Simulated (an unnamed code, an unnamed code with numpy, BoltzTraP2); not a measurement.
# RbAgI2 (invented, CuAu-ordered zincblende type): band edges, effective masses and transport, part 2 of 2

How do electrons and holes move in RbAgI2 (invented, CuAu-ordered zincblende type)? Find the band edges, their curvature and the transport coefficients against doping.

unnamed code; DFT PBE, scalar-relativistic, plane waves, PAW.

So far, gap on the ground-state mesh (eV): step 2 (a first look on a coarse mesh) 2.28; step 3 (rough relaxation) 2.23; step 4 (relaxation) 2.19; step 6 (bands over the whole zone) 2.19.

## 10. Transport from the interpolated bands

Boltzmann transport with one relaxation time: doping only moves the chemical potential, and τ drops out of the Seebeck and Hall coefficients.

This step: DFT PBE, scalar-relativistic, plane waves, PAW (unnamed code with numpy post-processing).

Numbers from this step:

```
hole density-of-states mass at 300 K     : 5.98 m_e, all valleys
electron density-of-states mass at 300 K : 0.34 m_e, all valleys; rough where light
gap used                                 : 2.171 eV
```

Rigid bands, constant relaxation time; rows that the mesh does not resolve are left out; y agrees with x. Transport, by row, the first 40 of 48 rows:

| T (K) | doping (cm^-3, + holes) | mu - E_VBM (eV) | S x (uV/K) | S z (uV/K) | sigma/tau x (1/(Ω m s)) | sigma/tau z (1/(Ω m s)) | kappa_e/tau x (W/(m K s)) | kappa_e/tau z (W/(m K s)) | S² sigma/tau x (W/(m K² s)) | S² sigma/tau z (W/(m K² s)) | R_H, B along z (cm³/C) | Lorenz number (1e-8 V²/K²) | conductivity mass (m_e) | minority/majority carriers | mean S with tau ~ 1/DOS (uV/K) |
| --- | --- | --- | --- | --- | --- | --- | --- | --- | --- | --- | --- | --- | --- | --- | --- |
| 300 | -1.00e21 | 2.954 | -14.8 | -1.3 | 5.19e19 | 3.04e19 | 3.79e14 | 2.13e14 | 1.14e10 | 55000000 | -0.00522 | 2.42 | 0.63 | 8.70e-51 | 4.8 |
| 300 | -3.00e20 | 2.587 | -25.5 | -24.4 | 2.05e19 | 1.50e19 | 1.48e14 | 1.08e14 | 1.34e10 | 8.93e9 | -0.0202 | 2.41 | 0.454 | 4.30e-44 | -9.2 |
| 300 | -1.00e20 | 2.386 | -49 | -48.8 | 7.88e18 | 5.85e18 | 5.50e13 | 4.09e13 | 1.89e10 | 1.39e10 | -0.062 | 2.33 | 0.391 | 3.10e-40 | -25.9 |
| 300 | -3.00e19 | 2.267 | -98.9 | -99.4 | 2.55e18 | 1.90e18 | 1.64e13 | 1.22e13 | 2.50e10 | 1.87e10 | -0.208 | 2.15 | 0.362 | 1.00e-37 | -64.8 |
| 300 | -1.00e19 | 2.207 | -169.1 | -169.4 | 8.79e17 | 6.51e17 | 5.21e12 | 3.88e12 | 2.51e10 | 1.87e10 | -0.624 | 1.98 | 0.351 | 3.10e-36 | -128.7 |
| 300 | -3.00e18 | 2.164 | -262.7 | -262.6 | 2.67e17 | 1.98e17 | 1.51e12 | 1.12e12 | 1.84e10 | 1.36e10 | -2.08 | 1.89 | 0.347 | 5.50e-35 | -217.4 |
| 300 | -1.00e18 | 2.132 | -354.2 | -354 | 8.91e16 | 6.61e16 | 4.95e11 | 3.70e11 | 1.12e10 | 8.28e9 | -6.25 | 1.86 | 0.346 | 5.70e-34 | -306.9 |
| 300 | -1.00e17 | 2.071 | -551.2 | -550.8 | 8.92e15 | 6.62e15 | 4.92e10 | 3.68e10 | 2.71e9 | 2.01e9 | -62.5 | 1.84 | 0.345 | 6.00e-32 | -502.9 |
| 300 | 1.00e17 | 0.2122 | 888.3 | 854.2 | 1.56e15 | 3.76e14 | 8.45e9 | 9.76e8 | 1.23e9 | 2.75e8 | 64.1 | 1.71 | 2.42 | 6.10e-32 | 805.7 |
| 300 | 1.00e18 | 0.1527 | 689.9 | 655.8 | 1.56e16 | 3.76e15 | 8.45e10 | 9.76e9 | 7.41e9 | 1.62e9 | 6.41 | 1.71 | 2.42 | 6.10e-34 | 607.3 |
| 300 | 3.00e18 | 0.1242 | 595.4 | 561.2 | 4.66e16 | 1.13e16 | 2.53e11 | 2.92e10 | 1.65e10 | 3.55e9 | 2.14 | 1.71 | 2.43 | 6.70e-35 | 512.8 |
| 300 | 1.00e19 | 0.0929 | 492.1 | 457.6 | 1.55e17 | 3.74e16 | 8.43e11 | 9.71e10 | 3.75e10 | 7.83e9 | 0.639 | 1.71 | 2.43 | 6.00e-36 | 409.4 |
| 300 | 3.00e19 | 0.0641 | 398.6 | 363.4 | 4.61e17 | 1.11e17 | 2.52e12 | 2.88e11 | 7.32e10 | 1.46e10 | 0.212 | 1.72 | 2.46 | 6.60e-37 | 315.9 |
| 300 | 1.00e20 | 0.0314 | 299 | 261.1 | 1.49e18 | 3.54e17 | 8.28e12 | 9.25e11 | 1.33e11 | 2.41e10 | 0.0626 | 1.75 | 2.54 | 5.60e-38 | 216.1 |
| 300 | 3.00e20 | -0.0011 | 215.1 | 169.7 | 4.12e18 | 9.44e17 | 2.39e13 | 2.52e12 | 1.91e11 | 2.72e10 | 0.0198 | 1.83 | 2.76 | 5.30e-39 | 132.7 |
| 300 | 1.00e21 | -0.0444 | 140 | 71.7 | 1.14e19 | 2.17e18 | 7.18e13 | 6.63e12 | 2.23e11 | 1.12e10 | 0.00473 | 2.01 | 3.39 | 3.00e-40 | 69.6 |
| 600 | -1.00e21 | 2.947 | -29.1 | -4.4 | 5.14e19 | 2.93e19 | 7.50e14 | 3.79e14 | 4.35e10 | 5.65e8 | -0.00515 | 2.37 | 0.64 | 2.10e-25 | 7.4 |
| 600 | -3.00e20 | 2.579 | -50.8 | -47.8 | 2.02e19 | 1.47e19 | 2.82e14 | 1.99e14 | 5.22e10 | 3.35e10 | -0.0202 | 2.31 | 0.461 | 8.50e-22 | -19.4 |
| 600 | -1.00e20 | 2.374 | -93.8 | -92.9 | 7.69e18 | 5.70e18 | 9.94e13 | 7.28e13 | 6.77e10 | 4.92e10 | -0.0621 | 2.15 | 0.401 | 1.40e-19 | -54.7 |
| 600 | -3.00e19 | 2.243 | -168 | -167.8 | 2.46e18 | 1.83e18 | 2.91e13 | 2.14e13 | 6.95e10 | 5.15e10 | -0.208 | 1.97 | 0.376 | 5.70e-18 | -121.3 |
| 600 | -1.00e19 | 2.164 | -252.1 | -252.1 | 8.39e17 | 6.23e17 | 9.49e12 | 6.99e12 | 5.33e10 | 3.96e10 | -0.625 | 1.88 | 0.368 | 7.90e-17 | -202.1 |
| 600 | -3.00e18 | 2.093 | -351.8 | -351.8 | 2.54e17 | 1.88e17 | 2.81e12 | 2.08e12 | 3.14e10 | 2.33e10 | -2.08 | 1.84 | 0.365 | 1.00e-15 | -300.4 |
| 600 | -1.00e18 | 2.034 | -445.3 | -445.3 | 8.48e16 | 6.29e16 | 9.34e11 | 6.89e11 | 1.68e10 | 1.25e10 | -6.25 | 1.83 | 0.364 | 9.70e-15 | -393.4 |
| 600 | -1.00e17 | 1.914 | -643.2 | -643.2 | 8.49e15 | 6.30e15 | 9.32e10 | 6.88e10 | 3.51e9 | 2.61e9 | -62.5 | 1.83 | 0.363 | 1.00e-12 | -591 |
| 600 | 1.00e17 | 0.4849 | 1001 | 925.3 | 1.10e15 | 1.67e14 | 1.07e10 | 7.62e8 | 1.10e9 | 1.43e8 | 42.3 | 1.56 | 3.57 | 1.00e-12 | 944.4 |
| 600 | 1.00e18 | 0.3659 | 802.2 | 726.9 | 1.10e16 | 1.67e15 | 1.07e11 | 7.62e9 | 7.09e9 | 8.83e8 | 4.23 | 1.56 | 3.57 | 1.00e-14 | 746 |
| 600 | 3.00e18 | 0.309 | 707.6 | 632.2 | 3.30e16 | 5.01e15 | 3.21e11 | 2.29e10 | 1.65e10 | 2.00e9 | 1.41 | 1.56 | 3.57 | 1.10e-15 | 651.4 |
| 600 | 1.00e19 | 0.2467 | 603.9 | 528.5 | 1.10e17 | 1.67e16 | 1.07e12 | 7.62e10 | 4.01e10 | 4.65e9 | 0.422 | 1.56 | 3.57 | 9.90e-17 | 547.9 |
| 600 | 3.00e19 | 0.1896 | 509.6 | 433.9 | 3.29e17 | 4.97e16 | 3.21e12 | 2.28e11 | 8.55e10 | 9.35e9 | 0.14 | 1.56 | 3.58 | 1.10e-17 | 454 |
| 600 | 1.00e20 | 0.1264 | 406.8 | 330.3 | 1.09e18 | 1.62e17 | 1.06e13 | 7.58e11 | 1.80e11 | 1.77e10 | 0.041 | 1.57 | 3.61 | 9.70e-19 | 352.8 |
| 600 | 3.00e20 | 0.0669 | 314.9 | 236.3 | 3.21e18 | 4.56e17 | 3.14e13 | 2.26e12 | 3.18e11 | 2.54e10 | 0.0128 | 1.58 | 3.69 | 1.00e-19 | 265.3 |
| 600 | 1.00e21 | -0.0046 | 219.2 | 135 | 1.01e19 | 1.23e18 | 1.00e14 | 7.38e12 | 4.87e11 | 2.24e10 | 0.00306 | 1.61 | 3.93 | 7.70e-21 | 185.2 |
| 900 | -1.00e21 | 2.933 | -44.7 | -8.7 | 5.07e19 | 2.79e19 | 1.12e15 | 4.88e14 | 1.01e11 | 2.11e9 | -0.00501 | 2.34 | 0.654 | 8.00e-17 | 8.6 |
| 900 | -3.00e20 | 2.566 | -75.8 | -68.7 | 1.98e19 | 1.42e19 | 3.99e14 | 2.61e14 | 1.13e11 | 6.69e10 | -0.0202 | 2.19 | 0.472 | 3.00e-14 | -31.1 |
| 900 | -1.00e20 | 2.353 | -131.8 | -129 | 7.44e18 | 5.48e18 | 1.37e14 | 9.61e13 | 1.29e11 | 9.12e10 | -0.062 | 2.02 | 0.415 | 1.40e-12 | -82.6 |
| 900 | -3.00e19 | 2.204 | -216.6 | -215 | 2.36e18 | 1.74e18 | 4.05e13 | 2.89e13 | 1.11e11 | 8.06e10 | -0.208 | 1.89 | 0.393 | 3.30e-11 | -163 |
| 900 | -1.00e19 | 2.101 | -305 | -303.7 | 8.00e17 | 5.92e17 | 1.34e13 | 9.56e12 | 7.44e10 | 5.46e10 | -0.625 | 1.84 | 0.386 | 3.70e-10 | -249.7 |
| 900 | -3.00e18 | 2.001 | -406.4 | -405.2 | 2.41e17 | 1.79e17 | 3.99e12 | 2.86e12 | 3.99e10 | 2.94e10 | -2.08 | 1.82 | 0.383 | 4.40e-9 | -350.5 |
| 900 | -1.00e18 | 1.914 | -500.4 | -499.3 | 8.06e16 | 5.97e16 | 1.33e12 | 9.52e11 | 2.02e10 | 1.49e10 | -6.25 | 1.81 | 0.383 | 4.10e-8 | -444.3 |
| 900 | -1.00e17 | 1.735 | -698.5 | -697.4 | 8.07e15 | 5.98e15 | 1.33e11 | 9.51e10 | 3.94e9 | 2.91e9 | -62.5 | 1.81 | 0.382 | 4.10e-6 | -642.3 |

Mean of the diagonal. Seebeck coefficient against p-type doping:

| p-type doping (cm^-3) | 300 K (μV/K) | 600 K (μV/K) | 900 K (μV/K) |
| --- | --- | --- | --- |
| 1.0e17 | 877 | 976 | 1019 |
| 1.0e18 | 679 | 777 | 821 |
| 3.0e18 | 584 | 682 | 726 |
| 1.0e19 | 481 | 579 | 622 |
| 3.0e19 | 387 | 484 | 528 |
| 1.0e20 | 286 | 381 | 424 |
| 3.0e20 | 200 | 289 | 330 |
| 1.0e21 | 117 | 191 | 229 |

The density of states has structure finer than the step of the table below, so its rows give means over 0.2 eV, whole bins alone (the curve runs from -1.5 to 3.66 eV). Peaks (eV: height): -1.46: 7.58, -1.20: 8.62, -0.62: 11.4, -0.16: 13.1, 3.26: 2.21.

The density of states by energy, zero at the valence-band maximum; means over each step:

energy (eV), density of states (states/eV/cell) and a bar:
```
     -1.4        5.9 ###################
     -1.2        5.4 #################
     -1.0        3.8 ############
     -0.8        6.1 ###################
     -0.6        9.5 ##############################
     -0.4        6.2 ####################
     -0.2        7.9 #########################
      0.0        2.7 ########
      0.2        0.0 
      0.4        0.0 
      0.6        0.0 
      0.8        0.0 
      1.0        0.0 
      1.2        0.0 
      1.4        0.0 
      1.6        0.0 
      1.8        0.0 
      2.0        0.0 
      2.2        0.0 
      2.4        0.2 
      2.6        0.3 #
      2.8        0.4 #
      3.0        0.6 ##
      3.2        1.2 ####
      3.4        1.6 #####
```

Settings: bands on 12×12×8 points, 925 star functions (5 a point), sums on 72×72×48; no shift of the gap.

The thermal density-of-states mass of electrons, 0.34 mₑ, agrees with 0.33 mₑ from the curvature and the valley count.

## 11. BoltzTraP2

BoltzTraP2 reads the same dense bands, as an independent check.

This step: DFT PBE, scalar-relativistic, plane waves, PAW; rigid bands, constant relaxation time (BoltzTraP2 26.3.1).

Launch:

```console
$ btp2 -vv -n 2 interpolate -m 8 -e -0.11 -E 0.11 boltztrap.boltztrap
$ btp2 -vv -n 2 integrate interpolation.bt2 250:800:250
```

It took 3.2 s on 2 threads of AMD EPYC 9R45, shared host; peak memory 0.92 GiB; 3.5 s of CPU time.

Resolved: 1.6 or more steps of the interpolation mesh to the thermal or Fermi wavevector, and some 400 points in the thermal shell; interpolated between the rows of .condtens and .halltens to the stated doping; y agrees with x. Transport, by row:

```csv
T (K),"doping (cm^-3, + holes)",mu - E_VBM (eV),S x (uV/K),S z (uV/K),sigma/tau x (1/(Ω m s)),sigma/tau z (1/(Ω m s)),kappa_e/tau x (W/(m K s)),kappa_e/tau z (W/(m K s)),"R_H xyz, B along z (cm³/C)",resolved by the mesh
250,-1.00e21,2.955,-13.7,-1.5,5.06e19,3.00e19,3.28e14,1.87e14,-0.00546,yes
250,-3.00e20,2.588,-23.8,-24.3,2.11e19,1.53e19,1.19e14,8.77e13,-0.0197,no
250,-1.00e20,2.387,-42.3,-42.6,8.03e18,5.85e18,4.50e13,3.48e13,-0.0613,no
250,-3.00e19,2.269,-84,-83.3,2.64e18,1.93e18,1.38e13,1.02e13,-0.202,no
250,-1.00e19,2.213,-152.3,-149,9.00e17,6.60e17,4.50e12,3.41e12,-0.613,no
250,-1.00e18,2.146,-335.7,-329.4,9.02e16,6.82e16,4.10e11,3.19e11,-6.23,no
250,1.00e18,0.1209,656.7,635.3,1.74e16,4.48e15,7.76e10,1.15e10,6.58,yes
250,1.00e19,0.0711,459.1,437.3,1.73e17,4.46e16,7.76e11,1.14e11,0.657,yes
250,3.00e19,0.0468,366.1,343.5,5.13e17,1.32e17,2.32e12,3.37e11,0.218,yes
250,1.00e20,0.0188,268,242.5,1.64e18,4.18e17,7.59e12,1.06e12,0.0644,yes
250,3.00e20,-0.0098,187.4,153.3,4.44e18,1.10e18,2.17e13,2.81e12,0.0204,yes
250,1.00e21,-0.0492,119.2,58.9,1.17e19,2.44e18,6.33e13,6.81e12,0.00498,yes
500,-1.00e21,2.95,-24.8,-3.4,5.15e19,2.98e19,6.29e14,3.30e14,-0.0052,yes
500,-3.00e20,2.583,-42.5,-40.4,2.04e19,1.48e19,2.38e14,1.71e14,-0.0201,yes
500,-1.00e20,2.379,-79.6,-79.7,7.75e18,5.76e18,8.57e13,6.28e13,-0.0622,yes
500,-3.00e19,2.253,-146.7,-147.9,2.52e18,1.85e18,2.51e13,1.85e13,-0.206,no
500,-1.00e19,2.181,-229.3,-229.3,8.64e17,6.34e17,8.04e12,6.01e12,-0.616,yes
500,-1.00e18,2.07,-421.9,-420.7,8.73e16,6.44e16,7.83e11,5.90e11,-6.17,yes
500,1.00e18,0.2925,776.2,707.2,1.18e16,2.09e15,1.02e11,7.61e9,5,yes
500,1.00e19,0.1931,578.1,508.8,1.18e17,2.08e16,1.02e12,7.63e10,0.498,yes
500,3.00e19,0.1455,483.9,414.3,3.51e17,6.19e16,3.06e12,2.28e11,0.165,yes
500,1.00e20,0.0926,381.8,310.8,1.16e18,2.01e17,1.01e13,7.55e11,0.0484,yes
500,3.00e20,0.0423,291.5,217,3.37e18,5.57e17,2.97e13,2.21e12,0.0151,yes
500,1.00e21,-0.0194,200.1,116,1.04e19,1.44e18,9.35e13,7.01e12,0.00356,yes
750,-1.00e21,2.941,-37.1,-6.5,5.11e19,2.87e19,9.36e14,4.40e14,-0.00509,yes
750,-3.00e20,2.574,-63.4,-58.7,2.00e19,1.45e19,3.42e14,2.34e14,-0.0201,yes
750,-1.00e20,2.365,-113.6,-112.4,7.56e18,5.59e18,1.19e14,8.53e13,-0.0621,yes
750,-3.00e19,2.225,-193.4,-193.6,2.42e18,1.78e18,3.51e13,2.54e13,-0.207,yes
750,-1.00e19,2.135,-280.3,-280.4,8.25e17,6.08e17,1.15e13,8.37e12,-0.62,yes
750,-1.00e18,1.977,-475.2,-475,8.34e16,6.14e16,1.13e12,8.31e11,-6.2,yes
750,1.00e18,0.4793,828.3,750.6,1.03e16,1.28e15,1.12e11,8.05e9,3.33,yes
750,1.00e19,0.3303,630,552.2,1.03e17,1.28e16,1.13e12,8.12e10,0.332,yes
750,3.00e19,0.2591,535.5,457.6,3.09e17,3.82e16,3.37e12,2.44e11,0.11,yes
750,1.00e20,0.1804,432.3,354.1,1.02e18,1.25e17,1.12e13,8.11e11,0.0324,yes
750,3.00e20,0.1068,339.1,260.1,3.04e18,3.57e17,3.33e13,2.43e12,0.0102,yes
750,1.00e21,0.02,239.6,159.1,9.81e18,1.01e18,1.08e14,8.08e12,0.00248,yes
```

## 12. Transport again, with the gap or the interpolation changed

Another number of star functions tests whether the interpolation has settled.

This step: DFT PBE, scalar-relativistic, plane waves, PAW (unnamed code with numpy post-processing).

This step gave:

| Item | Value |
| --- | --- |
| hole density-of-states mass at 300 K | 6 m_e, all valleys |

Mean of the diagonal. The Seebeck coefficient by n-type doping:

```csv
n-type doping (cm^-3),300 K (μV/K),600 K (μV/K),900 K (μV/K)
1.0e17,-551,-643,-698
1.0e18,-354,-445,-500
3.0e18,-262,-352,-406
1.0e19,-,-252,-304
3.0e19,-,-168,-216
1.0e20,-48.7,-93.4,-131
3.0e20,-25.4,-49.9,-73.5
1.0e21,-10.7,-20.8,-32.7
```

Mean of the diagonal. The Seebeck coefficient by p-type doping:

| p-type doping (cm^-3) | 300 K (μV/K) | 600 K (μV/K) | 900 K (μV/K) |
| --- | --- | --- | --- |
| 1.0e17 | 877 | 975 | 1019 |
| 1.0e18 | 678 | 777 | 821 |
| 3.0e18 | 584 | 682 | 726 |
| 1.0e19 | 480 | 578 | 622 |
| 3.0e19 | 387 | 484 | 528 |
| 1.0e20 | 286 | 381 | 424 |
| 3.0e20 | 200 | 288 | 330 |
| 1.0e21 | 117 | 191 | 229 |

Settings: bands on 12×12×8 points, 394 star functions (2 a point), sums on 50×50×33; no shift of the gap.

For p-type 1e18 cm⁻³ at 900 K the Seebeck coefficient goes from 821 to 821 µV/K.

## 13. What came out

```yaml
gap: 2.171 eV, indirect
valence_band_maximum: Γ–M at 0.23
conduction_band_minimum: Γ
electron_masses_m: 0.3, 0.3, 0.405
hole_masses_m: 1.36, 1.39, 3.03
hole_valleys: 4
seebeck_coefficient_at_300_k_n_type_1e19_cm_minus3_x_y_z: -169, -169, -169 µV/K
seebeck_coefficient_at_300_k_p_type_1e19_cm_minus3_x_y_z: 492, 492, 458 µV/K
```

In words: RbAgI2 (invented, CuAu-ordered zincblende type) has an indirect gap of 2.17 eV at this level, from Γ–M at 0.23 to Γ, with conductivity masses of 0.33 mₑ (from the curvature) for electrons and 1.7 mₑ for holes. At 1e20 cm⁻³ and 300 K the power factor over τ is larger for holes, by a factor of 5.6; equal relaxation times are assumed, which favours heavy bands. Between 1e17 and 1e18 cm⁻³ the Seebeck coefficient of holes falls by 198 µV/K, the (k/e) ln 10 = 198 µV/K a decade of a non-degenerate gas. Semilocal functionals usually give gaps that are too small, and light masses that are too light along with them. Spin–orbit coupling is left out, which can shift and split bands of the heavier elements. The structure was built on a prototype and is not known to exist; its stability against other structures was not tested.

[Launcher and loader lines and one remark on files are left out of these logs.]

[Logs are printed without paths, hosts, clocks, repeated set-up lines and the standing remarks that a program may print on its own settings, such as how far it seeks lower states.]

[Hosts, paths, dates, database ids (printed as entryN), source tags and the programs' standing remarks are cut or masked in the printed files.]
